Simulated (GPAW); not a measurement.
# Screening of a field by 1T-SrI2 monolayer

Aim: the dipole that a field along the normal induces in 1T-SrI2 monolayer.

Calculated with GPAW 26.7.0; GPAW, PAW setups; layer in a repeated cell with vacuum, relaxation of atoms and in-plane cell, in the first sound run; inputs show where later runs differ.

Most raw output is cut from this account.

## Step 1: The starting structure

The cell holds 3 atoms: 2 I and 1 Sr. Cell: a = 4.522 Å, b = 4.522 Å, c = 17.912 Å, α = 90.0°, β = 90.0°, γ = 120.0°. Vacuum lies along c.

## Step 2: Relaxation

The atoms are relaxed first, since the surface dipole, and with it the work function, follows the positions of the outer layers.

run.py reads:

```python
import json
import numpy as np
from ase import Atoms
from ase.filters import FrechetCellFilter
from ase.optimize import BFGS
from gpaw import GPAW, PW

slab = Atoms(
    ['I', 'Sr', 'I'],
    positions=[
        [2.26118, 1.30549, 7.00000],
        [0.00000, 0.00000, 8.95618],
        [-0.00000, 2.61099, 10.91236]],
    cell=[[4.52236, 0.0, 0.0], [-2.26118, 3.91648, 0.0], [0.0, 0.0, 17.9124]],
    pbc=[True, True, True])

slab.calc = GPAW(mode=PW(600), xc='PBE', kpts={'size': (9, 9, 1), 'gamma': True},
                 occupations={'name': 'fermi-dirac', 'width': 0.05}, nbands='160%',
                 convergence={'density': 1e-05}, maxiter=200,
                 symmetry={'tolerance': 1e-3}, txt='slab.txt')
result = {}
# The in-plane cell is free; stress needs a cell that repeats along all three vectors
path = []
opt = BFGS(FrechetCellFilter(slab, mask=[1, 1, 0, 0, 0, 1]), maxstep=0.2)
opt.attach(lambda: path.append((slab.get_potential_energy(), slab.positions.tolist(), slab.get_forces().tolist())))
result['relaxed'] = bool(opt.run(fmax=0.02, steps=45))
result['path'] = path
result['cell'] = slab.cell.tolist()
print('in-plane lattice', slab.cell.cellpar().round(4)[[0, 1, 5]])
energy = slab.get_potential_energy()
fermi = slab.calc.get_fermi_level()
v = slab.calc.get_electrostatic_potential().mean((0, 1)) - fermi
n = slab.calc.get_pseudo_density().mean((0, 1))
L = slab.cell[2, 2]
z = np.arange(len(v)) * L / len(v)
low, high = slab.positions[:, 2].min(), slab.positions[:, 2].max()
below, above = np.interp([low - 4.8, high + 4.8], z, v)
slopes = [np.interp(x, z, np.gradient(v, z)) for x in (low - 4.8, high + 4.8)]
eps = np.array([[slab.calc.get_eigenvalues(k, s) for k in range(len(slab.calc.get_ibz_k_points()))]
                for s in range(slab.calc.get_number_of_spins())]) - fermi
top, bottom = eps[eps < 0].max(), eps[eps > 0].min()
dipole = slab.get_dipole_moment()[2]
print(f'energy {energy:.4f} eV, Fermi level {fermi:.4f} eV, dipole {dipole:.5f} e A')
print(f'potential 4.8 A off the faces, from the Fermi level: lower {below:.4f} eV, upper {above:.4f} eV')
print(f'slope of the potential there: lower {slopes[0]:.5f}, upper {slopes[1]:.5f} eV/A')
print(f'nearest levels on the mesh: {top:.4f} and {bottom:.4f} eV')
print('magnetic moment', round(slab.get_magnetic_moment(), 3))
result.update(energy=energy, fermi=fermi, dipole=dipole, below=below, above=above, slopes=slopes, edges=[top, bottom],
              z=z.tolist(), v=v.tolist(), n=n.tolist(), positions=slab.positions.tolist(),
              forces=slab.get_forces(apply_constraint=False).tolist(), moments=slab.get_magnetic_moments().tolist())
json.dump(result, open('result.json', 'w'))
```

Run with:

```
$ OMP_NUM_THREADS=1 OPENBLAS_NUM_THREADS=1 python run.py
```

Run time: 10 min. Hardware: 1 thread of Intel Xeon Platinum 8259CL at 2.50GHz (Skylake/Cascade Lake), shared host; peak memory 0.45 GiB.

This step gave:

```
dipole along the normal                    : -3.90e-4 e·Å
levels nearest the Fermi level on the mesh : -2.092, 2.301 eV from the Fermi level
```

Electrostatic potential energy of an electron (without an applied field's), less the Fermi level, planar mean against z:

z (Å), electrostatic potential energy of an electron (without an applied field's), less the Fermi level, planar mean (eV) and a bar from the least value:
```
      0.0        4.8 ##############################
      0.5        4.8 ##############################
      1.0        4.8 ##############################
      1.5        4.8 ##############################
      2.0        4.8 ##############################
      2.5        4.8 ##############################
      3.0        4.8 ##############################
      3.5        4.8 ##############################
      4.0        4.8 ##############################
      4.5        4.8 ##############################
      5.0        4.8 ##############################
      5.5        4.5 #############################
      6.0        3.5 ###########################
      6.5       -0.4 ###################
      7.0       -8.8 
      7.5       -7.2 ####
      8.0       -2.0 ###############
      8.5       -4.7 #########
      9.0       -8.7 
      9.5       -3.8 ###########
     10.0       -2.4 ##############
     10.5       -8.4 #
     11.0       -7.5 ###
     11.5        0.7 #####################
     12.0        3.8 ############################
     12.5        4.6 #############################
     13.0        4.8 ##############################
     13.5        4.8 ##############################
     14.0        4.8 ##############################
     14.5        4.8 ##############################
     15.0        4.8 ##############################
     15.5        4.8 ##############################
     16.0        4.8 ##############################
     16.5        4.8 ##############################
     17.0        4.8 ##############################
     17.5        4.8 ##############################
```

The pseudo valence density, planar mean oscillates, so the rows of the table below give means over windows of 1.11 Å about each position, cut where the curve ends. Its maxima inside the range that stand out by 2 % of the span (Å: e/Å³): 6.7: 0.193, 7.7: 0.218, 8.9: 0.386, 10.2: 0.218, 11.3: 0.193. Its minima: 7.2: 0.0980, 8.0: 0.192, 9.9: 0.192, 10.7: 0.0980.

The pseudo valence density, planar mean by z; means over each step:

z (Å), pseudo valence density, planar mean (e/Å³) and a bar:
```
     2.77      0.000 
     3.88      0.000 
     4.99      0.005 #
     6.10      0.090 ##########
     7.21      0.160 #################
     8.32      0.250 ###########################
     9.43      0.275 ##############################
    10.54      0.163 ##################
    11.65      0.112 ############
    12.76      0.008 #
    13.87      0.000 
    14.98      0.000
```

The relaxation lowered the energy of the cell by 0.104 eV (energies extrapolated to zero smearing; the optimiser's log prints free energies). The largest force left on a free atom is 5.5e-4 eV/Å.

## Step 3: Plane waves, PBE

The work function is the vacuum plateau of the electrostatic potential less the Fermi level; a dipole layer lets the two faces have plateaus of their own.

This step: GPAW, PAW setups; slab in vacuum (GPAW 26.7.0).

The cell differs from the one that the last finished run ended in (c 17.912 → 17.579 Å).

run.py, as its differences from that of step 2:

```diff
@@ -3,4 +3,2 @@
 from ase import Atoms
-from ase.filters import FrechetCellFilter
-from ase.optimize import BFGS
 from gpaw import GPAW, PW
@@ -10,21 +8,14 @@
     positions=[
-        [2.26118, 1.30549, 7.00000],
-        [0.00000, 0.00000, 8.95618],
-        [-0.00000, 2.61099, 10.91236]],
-    cell=[[4.52236, 0.0, 0.0], [-2.26118, 3.91648, 0.0], [0.0, 0.0, 17.9124]],
-    pbc=[True, True, True])
+        [2.42292, 1.39887, 7.00000],
+        [0.00000, 0.00000, 8.78937],
+        [0.00000, 2.79775, 10.57873]],
+    cell=[[4.84584, -0.0, 0.0], [-2.42292, 4.19663, 0.0], [0.0, 0.0, 17.5787]],
+    pbc=[True, True, False])
 
-slab.calc = GPAW(mode=PW(600), xc='PBE', kpts={'size': (9, 9, 1), 'gamma': True},
+slab.calc = GPAW(mode=PW(400), xc='PBE', kpts={'size': (9, 9, 1), 'gamma': True},
                  occupations={'name': 'fermi-dirac', 'width': 0.05}, nbands='160%',
                  convergence={'density': 1e-05}, maxiter=200,
+                 poissonsolver={'dipolelayer': 'xy'},
                  symmetry={'tolerance': 1e-3}, txt='slab.txt')
 result = {}
-# The in-plane cell is free; stress needs a cell that repeats along all three vectors
-path = []
-opt = BFGS(FrechetCellFilter(slab, mask=[1, 1, 0, 0, 0, 1]), maxstep=0.2)
-opt.attach(lambda: path.append((slab.get_potential_energy(), slab.positions.tolist(), slab.get_forces().tolist())))
-result['relaxed'] = bool(opt.run(fmax=0.02, steps=45))
-result['path'] = path
-result['cell'] = slab.cell.tolist()
-print('in-plane lattice', slab.cell.cellpar().round(4)[[0, 1, 5]])
 energy = slab.get_potential_energy()
```

Elapsed: 45 s, on 1 thread; peak memory 0.24 GiB.

Numbers from this step:

```
dipole along the normal                    : 6.06e-4 e·Å
levels nearest the Fermi level on the mesh : -2.430, 1.962 eV from the Fermi level
upper work function                        : 4.482 eV
lower work function                        : 4.486 eV
upper ionisation energy                    : 6.912 eV
```

Table of electrostatic potential energy of an electron (without an applied field's), less the Fermi level, planar mean by z:

| z (Å) | electrostatic potential energy of an electron (without an applied field's), less the Fermi level, planar mean (eV) |
| --- | --- |
| 0.0 | 4.48 |
| 0.5 | 4.49 |
| 1.0 | 4.49 |
| 1.5 | 4.49 |
| 2.0 | 4.49 |
| 2.5 | 4.49 |
| 3.0 | 4.49 |
| 3.5 | 4.48 |
| 4.0 | 4.48 |
| 4.5 | 4.46 |
| 5.0 | 4.38 |
| 5.5 | 4.00 |
| 6.0 | 2.38 |
| 6.5 | -3.32 |
| 7.0 | -10.4 |
| 7.5 | -5.11 |
| 8.0 | -2.45 |
| 8.5 | -7.08 |
| 9.0 | -7.96 |
| 9.5 | -2.78 |
| 10.0 | -4.16 |
| 10.5 | -10.3 |
| 11.0 | -4.76 |
| 11.5 | 1.87 |
| 12.0 | 3.86 |
| 12.5 | 4.34 |
| 13.0 | 4.45 |
| 13.5 | 4.47 |
| 14.0 | 4.48 |
| 14.5 | 4.48 |
| 15.0 | 4.48 |
| 15.5 | 4.48 |
| 16.0 | 4.48 |
| 16.5 | 4.48 |
| 17.0 | 4.48 |

Table of pseudo valence density, planar mean by z:

z (Å), pseudo valence density, planar mean (e/Å³) and a bar from the least value:
```
     0.00      0.000 
     0.63      0.000 
     1.26      0.000 
     1.88      0.000 
     2.30      0.000 
     2.93      0.000 
     3.56      0.000 
     4.19      0.000 
     4.81      0.003 
     5.44      0.020 ##
     6.07      0.104 #########
     6.49      0.193 ################
     7.12      0.116 ##########
     7.74      0.201 #################
     8.37      0.274 #######################
     9.00      0.352 ##############################
     9.63      0.191 ################
    10.25      0.187 ################
    10.88      0.167 ##############
    11.30      0.157 #############
    11.93      0.036 ###
    12.56      0.006 
    13.18      0.001 
    13.81      0.000 
    14.44      0.000 
    15.07      0.000 
    15.49      0.000 
    16.11      0.000 
    16.74      0.000 
    17.37      0.000
```

The layer is gapped, so the Fermi level lies somewhere inside the gap, set by smearing and numerics, and these work functions are no property of the material; the band edges below the vacuum level are. The potential is flat to 1.0e-4 eV/Å where it is read, so the vacuum is wide enough.

## Step 4: Field on

A uniform field along the normal polarises the slab; the atoms stay fixed, so this is the electronic response alone.

run.py, as its differences from that of step 3:

```diff
@@ -4,2 +4,3 @@
 from gpaw import GPAW, PW
+from gpaw.external import ConstantElectricField
 
@@ -18,2 +19,3 @@
                  poissonsolver={'dipolelayer': 'xy'},
+                 external=ConstantElectricField(-0.2, [0, 0, 1]),
                  symmetry={'tolerance': 1e-3}, txt='slab.txt')
```

Elapsed: 1.9 min, on 1 thread; peak memory 0.34 GiB.

This step gave:

| Quantity | Value |
| --- | --- |
| dipole along the normal | -0.1107 e·Å |
| levels nearest the Fermi level on the mesh | -2.068, 2.313 eV from the Fermi level |
| potential below the slab, the applied field's own ramp left out | 4.347 eV from the Fermi level |
| potential above the slab, the applied field's own ramp left out | 5.332 eV from the Fermi level |

The electrostatic potential energy of an electron (without an applied field's), less the Fermi level, planar mean by z:

| z (Å) | electrostatic potential energy of an electron (without an applied field's), less the Fermi level, planar mean (eV) |
| --- | --- |
| 0.0 | 4.84 |
| 0.5 | 4.35 |
| 1.0 | 4.35 |
| 1.5 | 4.35 |
| 2.0 | 4.35 |
| 2.5 | 4.35 |
| 3.0 | 4.35 |
| 3.5 | 4.35 |
| 4.0 | 4.34 |
| 4.5 | 4.33 |
| 5.0 | 4.25 |
| 5.5 | 3.88 |
| 6.0 | 2.31 |
| 6.5 | -3.32 |
| 7.0 | -10.4 |
| 7.5 | -4.95 |
| 8.0 | -2.21 |
| 8.5 | -6.77 |
| 9.0 | -7.58 |
| 9.5 | -2.32 |
| 10.0 | -3.62 |
| 10.5 | -9.66 |
| 11.0 | -4.06 |
| 11.5 | 2.64 |
| 12.0 | 4.68 |
| 12.5 | 5.18 |
| 13.0 | 5.30 |
| 13.5 | 5.32 |
| 14.0 | 5.33 |
| 14.5 | 5.33 |
| 15.0 | 5.33 |
| 15.5 | 5.33 |
| 16.0 | 5.33 |
| 16.5 | 5.33 |
| 17.0 | 5.33 |

Force by atom:

| atom | x (eV/Å) | y (eV/Å) | z (eV/Å) | size |
| --- | --- | --- | --- | --- |
| I1 | 0.000 | 0.000 | 0.050 | 0.050 |
| Sr2 | 0.000 | 0.000 | -0.103 | 0.103 |
| I3 | 0.000 | 0.000 | 0.053 | 0.053 |

The dipole is now -0.111 e Å, against 6.1e-4 in the run without a field.

## Step 5: Field on

run.py, as its differences from that of step 4:

```diff
@@ -19,3 +19,3 @@
                  poissonsolver={'dipolelayer': 'xy'},
-                 external=ConstantElectricField(-0.2, [0, 0, 1]),
+                 external=ConstantElectricField(-0.1, [0, 0, 1]),
                  symmetry={'tolerance': 1e-3}, txt='slab.txt')
```

The job ended after 1.7 min (1 thread; peak memory 0.34 GiB).

This step gave:

```yaml
dipole_along_the_normal: -0.05531 e·Å
levels_nearest_the_fermi_level_on_the_mesh: -2.060, 2.329 eV from the Fermi level
potential_below_the_slab_the_applied_field_s_own_ramp_left_out: 4.606 eV from the Fermi level
potential_above_the_slab_the_applied_field_s_own_ramp_left_out: 5.098 eV from the Fermi level
```

Table of electrostatic potential energy of an electron (without an applied field's), less the Fermi level, planar mean by z:

| z (Å) | electrostatic potential energy of an electron (without an applied field's), less the Fermi level, planar mean (eV) |
| --- | --- |
| 0 | 4.85 |
| 1 | 4.61 |
| 2 | 4.61 |
| 3 | 4.61 |
| 4 | 4.60 |
| 5 | 4.50 |
| 6 | 2.54 |
| 7 | -10.2 |
| 8 | -2.14 |
| 9 | -7.58 |
| 10 | -3.70 |
| 11 | -4.21 |
| 12 | 4.46 |
| 13 | 5.06 |
| 14 | 5.10 |
| 15 | 5.10 |
| 16 | 5.10 |
| 17 | 5.10 |

Force by atom:

| atom | x (eV/Å) | y (eV/Å) | z (eV/Å) | size |
| --- | --- | --- | --- | --- |
| I1 | 0.0000 | 0.0000 | 0.0258 | 0.0258 |
| Sr2 | 0.0000 | 0.0000 | -0.0513 | 0.0513 |
| I3 | 0.0000 | 0.0000 | 0.0256 | 0.0256 |

The dipole is now -0.0553 e Å, against 6.1e-4 in the run without a field.

## Step 6: In a field

run.py, as its differences from that of step 5:

```diff
@@ -19,3 +19,3 @@
                  poissonsolver={'dipolelayer': 'xy'},
-                 external=ConstantElectricField(-0.1, [0, 0, 1]),
+                 external=ConstantElectricField(-0.05, [0, 0, 1]),
                  symmetry={'tolerance': 1e-3}, txt='slab.txt')
```

Elapsed: 2 min, on 1 thread; peak memory 0.34 GiB.

## Step 7: In a field

run.py, as its differences from that of step 6:

```diff
@@ -19,3 +19,3 @@
                  poissonsolver={'dipolelayer': 'xy'},
-                 external=ConstantElectricField(-0.05, [0, 0, 1]),
+                 external=ConstantElectricField(0.05, [0, 0, 1]),
                  symmetry={'tolerance': 1e-3}, txt='slab.txt')
```

Wall time 1.9 min (1 thread); peak memory 0.34 GiB.

## Step 8: In a field

run.py, as its differences from that of step 7:

```diff
@@ -19,3 +19,3 @@
                  poissonsolver={'dipolelayer': 'xy'},
-                 external=ConstantElectricField(0.05, [0, 0, 1]),
+                 external=ConstantElectricField(0.1, [0, 0, 1]),
                  symmetry={'tolerance': 1e-3}, txt='slab.txt')
```

It took 1.9 min on 1 thread; peak memory 0.34 GiB.

The dipole is now 0.0553 e Å, against 6.1e-4 in the run without a field.

## Step 9: In a field

run.py, as its differences from that of step 8:

```diff
@@ -19,3 +19,3 @@
                  poissonsolver={'dipolelayer': 'xy'},
-                 external=ConstantElectricField(0.1, [0, 0, 1]),
+                 external=ConstantElectricField(0.2, [0, 0, 1]),
                  symmetry={'tolerance': 1e-3}, txt='slab.txt')
```

Elapsed: 1.9 min, on 1 thread; peak memory 0.34 GiB.

The dipole is now 0.111 e Å, against 6.1e-4 in the run without a field.

## Step 10: In a field

run.py, as its differences from that of step 9:

```diff
@@ -19,3 +19,3 @@
                  poissonsolver={'dipolelayer': 'xy'},
-                 external=ConstantElectricField(0.2, [0, 0, 1]),
+                 external=ConstantElectricField(0.3, [0, 0, 1]),
                  symmetry={'tolerance': 1e-3}, txt='slab.txt')
```

Run time: 2 min. Hardware: 1 thread; peak memory 0.34 GiB.

Table of electrostatic potential energy of an electron (without an applied field's), less the Fermi level, planar mean by z:

| z (Å) | electrostatic potential energy of an electron (without an applied field's), less the Fermi level, planar mean (eV) |
| --- | --- |
| 0 | 4.83 |
| 1 | 5.57 |
| 2 | 5.57 |
| 3 | 5.57 |
| 4 | 5.56 |
| 5 | 5.44 |
| 6 | 3.36 |
| 7 | -9.68 |
| 8 | -1.94 |
| 9 | -7.66 |
| 10 | -4.08 |
| 11 | -4.93 |
| 12 | 3.52 |
| 13 | 4.07 |
| 14 | 4.09 |
| 15 | 4.09 |
| 16 | 4.09 |
| 17 | 4.09 |

The dipole is now 0.166 e Å, against 6.1e-4 in the run without a field.

## Step 11: The series

The members are put on one axis.

This step: induced dipole against applied field (GPAW 26.7.0).

Table of dipole along the normal by field:

| field (V/Å) | dipole along the normal (e·Å) |
| --- | --- |
| -0.200 | -0.111 |
| -0.100 | -0.0553 |
| -0.050 | -0.0277 |
| 0.000 | 6.1e-4 |
| 0.050 | 0.0277 |
| 0.100 | 0.0553 |
| 0.200 | 0.111 |
| 0.300 | 0.166 |

## Step 12: What came out

```
work function, both faces (Fermi level placed in the gap by the smearing)        : 4.48 eV
ionisation energy from the upper face (highest filled level on the mesh)         : 6.91 eV
electron affinity from the upper face (lowest empty Kohn-Sham level on the mesh) : 2.52 eV
dipole along the normal                                                          : 6.1e-4 e Å
induced dipole per field                                                         : 0.553 e Å per V/Å
out-of-plane polarisability per area, α/(ε0 A)                                   : 4.92 Å
```

**Reading.** The field induces 0.553 e Å per V/Å, a polarisable thickness α/(ε0 A) of 4.92 Å beside 3.58 Å between the outermost nuclei. A perfect conductor would give the distance between its two image planes; a dielectric of thickness t gives t(1 - 1/ε). The levels nearest the Fermi level on the mesh lie 4.39 eV apart, so the slab is gapped there: the smearing puts the Fermi level inside the gap, and from either face the ionisation energy is the work function plus 2.4 eV. Both are Kohn-Sham levels on the mesh, and semilocal gaps are too small, so the affinity tends to come out too large and the ionisation energy too small. The induced dipole is linear in the field over this range. The starting lattice was a guess from atomic radii; the relaxation moved it by 7 %. With elements this heavy, spin-orbit coupling can move band edges by tenths of an eV. The small printed dipole stands for a step of -5.4 meV from the lower to the upper face, and the probes find -4.0 meV; values this small are near the numerical noise of both. The layer's cell and atoms come from the relaxation; spin-orbit coupling and temperature are left out.

[Logs are printed without paths, hosts, clocks, repeated set-up lines and the standing remarks that a program may print on its own settings, such as how far it seeks lower states.]

[Hosts, paths, dates, database ids (printed as entryN), source tags and the programs' standing remarks are cut or masked in the printed files.]
